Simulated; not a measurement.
# Twisted silicene bilayer, 87.80° (52 atoms): cost and accuracy of settings, part 3 of 3

One fixed geometry of twisted silicene bilayer, 87.80° (52 atoms) is solved on a ladder of settings. A setting counts as converged where the r.m.s. difference of forces stays under 1 % of the r.m.s. force.

Kohn-Sham DFT, PBE+D4, PAW (set soft_2), plane waves.

The cell: 52 Si. Beside vacuum, support functions can miss their usual error bounds without a warning.

So far. Step 5 (Support functions high): Forces differ from the reference by 0.091 meV/Å r.m.s., 0.038 % of their size, well within a tolerance of 1 %; the energy by -0.30 meV/atom. It took 5.7 min and 16 cycles; the reference's time can't be set against it, since the two runs asked for unlike analyses. Step 6 (Γ point alone): Forces differ from the reference by 76 meV/Å r.m.s., 32 % of their size, far over a tolerance of 1 %; the energy by +1.3 meV/atom. The setting is coarser than the default on purpose.

### Step 8. What the reference run shows (continued)

Electrostatic potential energy in the ca plane at fractional y = 0.027, with atoms of Si within 0.2 Å of it. With pseudopotentials it is smooth inside the atoms' cores, unlike the true potential.

Ten even steps from '0' (-29 eV) to '9' (3 eV), each cell a mean:
```
99999999999999999999999999999999999999999999
99999999999999999988889999998656899999999999
99999999999999999876678999984000479999999999
99999999999999999876668999973000279999999999
99999999999999999988788999987434689999999999
99999999999999999999999999987778999999999999
99999999999999999999999999876568999999999999
99999999999999999988788999976567899999999999
99999999999999999862125899987545789999999999
99999999999999999720001699986201589999999999
99999999999999999840003799987423689999999999
99999999999999999876668999987667899999999999
99999999999999998642478999730004899999999999
99999999999999998510268998610002799999999999
99999999999999998754578999852126899999999999
99999999999999999876568999988788999999999999
99999999999999999976567999999999999999999999
99999999999999999887788999999999999999999999
99999999999999998632478999988788999999999999
99999999999999997200048999976567899999999999
99999999999999997300158999986667899999999999
99999999999999999866789999998888999999999999
99999999999999999999999999999999999999999999
99999999999999999999999999999999999999999999
```
Columns run along c (16.0 Å, from fractional 0.06 to 0.85 of the cell; values clipped at the 3rd and 97th percentile), rows up along a (13.9 Å). Atoms in or near the plane, at fractional coordinates: Si at (0.42, 0.59), Si at (0.58, 0.44).

Valence density in the ca plane at fractional y = 0.027, with atoms of Si within 0.2 Å of it. It is the smooth field of the valence electrons, not physical close to the nuclei.

Ten even steps from '0' (0.00 e/Å³) to '9' (0.59 e/Å³), each cell a mean:
```
00000000000000000011110000001111000000000000
00000000000000001234432100013444210000000000
00000000000000001368964110124545521000000000
00000000000000001257763110135434531000000000
00000000000000000123321100124665420000000000
00000000000000000011110000124554210000000000
00000000000000000011110000134553100000000000
00000000000000000123332101236875310000000000
00000000000000001245554211136997420000000000
00000000000000001343135311125666521000000000
00000000000000001356555311124666420000000000
00000000000000001368863111136886310000000000
00000000000000002467642111355565210000000000
00000000000000012566642111353134210000000000
00000000000000002479963111245554210000000000
00000000000000001357763110123332100000000000
00000000000000001235543100001111000000000000
00000000000000001245542100001111000000000000
00000000000000012456642100122332100000000000
00000000000000013543442101136775210000000000
00000000000000013554542101247996310000000000
00000000000000001244421000123443210000000000
00000000000000000011110000001111000000000000
00000000000000000000000000000000000000000000
```
Columns run along c (16.0 Å, from fractional 0.06 to 0.85 of the cell), rows up along a (13.9 Å). Atoms in or near the plane, at fractional coordinates: Si at (0.42, 0.59), Si at (0.58, 0.44).

Löwdin charges run from +0.03 to +0.06 e, about a mean that is the spilled charge alone. Within 0.4 eV of the Fermi level the largest share is Si p (94 % of the projected weight). The potential stands 4.72 eV above the Fermi level over the upper face and 4.71 eV under the lower one, a reading of the work function, with no dipole correction.

### Step 9. Distances and neighbours

Bonds and neighbours are counted at the geometry of the runs.

Normalised to the volume that the atoms fill. Pair distribution function in bins of 0.2 Å:

| r (Å) | total |
| --- | --- |
| 2.20 | 4.54 |
| 2.40 | 0.06 |
| 2.60 | 0.00 |
| 2.80 | 0.00 |
| 3.00 | 0.00 |
| 3.20 | 0.03 |
| 3.40 | 0.16 |
| 3.60 | 0.00 |
| 3.80 | 3.59 |
| 4.00 | 0.32 |
| 4.20 | 0.17 |
| 4.40 | 1.56 |
| 4.60 | 0.49 |
| 4.80 | 0.08 |
| 5.00 | 0.66 |
| 5.20 | 0.20 |
| 5.40 | 0.17 |
| 5.60 | 0.41 |
| 5.80 | 0.48 |
| 6.00 | 1.29 |
| 6.20 | 0.29 |
| 6.40 | 0.22 |
| 6.60 | 1.14 |
| 6.80 | 0.29 |
| 7.00 | 0.26 |
| 7.20 | 0.33 |
| 7.40 | 0.15 |
| 7.60 | 0.16 |

Bonds by pair of elements; cutoffs follow the first minimum of g(r), held within bounds set by covalent radii, and pairs that aren't listed don't count as bonded:

| pair A-B | cutoff (Å) | bonds | mean length (Å) | spread (Å) | shortest (Å) | B about A | A about B |
| --- | --- | --- | --- | --- | --- | --- | --- |
| Si-Si | 2.68 | 78 | 2.27 | 0.013 | 2.24 | 3 | 3 |

How many atoms have how many bonded neighbours:

| element | mean | 3 |
| --- | --- | --- |
| Si | 3 | 52 |

Bond angles, per cent of each kind in bins of 5°:

| angle (°) | Si-Si-Si |
| --- | --- |
| 110–115 | 1.3 |
| 115–120 | 98.7 |

Bond angles (no mean is given where the spread exceeds 20°):

| angle | count | mean (°) | spread (°) |
| --- | --- | --- | --- |
| Si-Si-Si | 156 | 116 | 0.5 |

Counting bonds as in the table, all Si atoms have 3 bonded neighbours. The Si-Si-Si angle averages 116° with a spread of 0.5°.

The surroundings of Si44, which bears the longest force, nearest first, numbered as they follow in the input and with coordinates relative to it.

| atom | x | y | z | distance (Å) | bonds | Löwdin charge (e) | Fx | Fy | Fz (eV/Å) |
| --- | --- | --- | --- | --- | --- | --- | --- | --- | --- |
| Si44 | 0.00 | 0.00 | 0.00 | 0.00 | 3 | 0.04 | 0.07 | -0.03 | -0.70 |
| Si43 | -0.51 | 2.16 | 0.44 | 2.26 | 3 | 0.05 | -0.43 | 0.23 | 0.08 |
| Si41 | -1.60 | -1.54 | 0.45 | 2.26 | 3 | 0.05 | 0.05 | -0.29 | 0.14 |
| Si47 | 2.13 | -0.64 | 0.43 | 2.27 | 3 | 0.05 | 0.39 | 0.19 | 0.08 |
| Si15 | 0.00 | -0.01 | -3.27 | 3.27 | 3 | 0.04 | 0.07 | 0.21 | 0.62 |
| Si36 | -3.73 | -0.93 | -0.01 | 3.84 | 3 | 0.04 | -0.17 | -0.06 | -0.30 |
| Si42 | -1.06 | -3.70 | -0.02 | 3.85 | 3 | 0.05 | 0.01 | 0.10 | -0.26 |
| Si38 | -2.68 | 2.78 | 0.00 | 3.86 | 3 | 0.05 | 0.53 | 0.08 | -0.28 |
| Si46 | 1.09 | 3.71 | 0.00 | 3.87 | 3 | 0.04 | -0.23 | 0.07 | -0.32 |
| Si48 | 2.68 | -2.80 | -0.02 | 3.87 | 3 | 0.04 | 0.31 | 0.23 | -0.33 |
| Si50 | 3.76 | 0.92 | 0.00 | 3.88 | 3 | 0.05 | -0.35 | -0.29 | -0.29 |

The column of bonds counts only the pairs Si-Si within 2.68 Å; other neighbours, such as metal atoms beside each other in a compound, aren't counted, and periodic images can show an atom twice.

### Step 10. What came out

| Quantity | Value |
| --- | --- |
| free energy per atom | -635.4834 eV/atom |
| r.m.s. force component | 0.239 eV/Å |
| potential in mid-vacuum, over the Fermi level | 4.715 eV |
| wall time of the 5 DFT runs | 14 min |

In words: Tightening the reference moves its forces by 0.023 % with cutting off the images along the normal, within the tolerance. No finished run tests a higher cutoff or a denser k-mesh on its own, so convergence there is open, and in a cell without a clear gap sampling can be the largest error. Of the other numerical variants, support functions high (0.038 %) and support functions low (0.052 %) stay within 1 % of the reference; Γ point alone (32 %) lies over 1 %. Differences between support functions and plane waves include what basis error the plane-wave run still has.

In the run with isolated slab (cell lengthened by the program): the potential stands 4.72 eV above the Fermi level over the upper face and 4.71 eV under the lower one, a reading of the work function. In the reference run: no gap is quoted, since levels at the Fermi energy are partly filled. The potential stands 4.72 eV above the Fermi level over the upper face and 4.71 eV under the lower one, a reading of the work function, with no dipole correction. Counting bonds as in the table, all Si atoms have 3 bonded neighbours.

Caveats: The geometry was built by rule, was displaced at random and isn't relaxed at this level: its force components are 0.24 eV/Å r.m.s.

Wall times in the study that this comes from, which may hold more runs than are used here (Si, 52 atoms, cutoff 420 eV), all on 4 threads of AMD EPYC 7R43 (Zen 3), shared host:

| run | level | k-mesh | runs | wall time |
| --- | --- | --- | --- | --- |
| SCF and DOS | PBE+D4 | 3×3×1 | 2 | 2.2 to 4.3 min each |
| SCF | PBE+D4, low-accuracy support functions | 3×3×1 | 1 | 1.8 min |
| SCF | PBE+D4, high-accuracy support functions | 3×3×1 | 1 | 5.7 min |
| SCF and DOS (altered settings) | PBE+D4 | 1×1×1 | 1 | 17 s |

[Logs are printed without paths, hosts, clocks, repeated set-up lines and the standing remarks that a program may print on its own settings, such as how far it seeks lower states.]

[Hosts, paths, dates, database ids (printed as entryN), source tags and the programs' standing remarks are cut or masked in the printed files.]
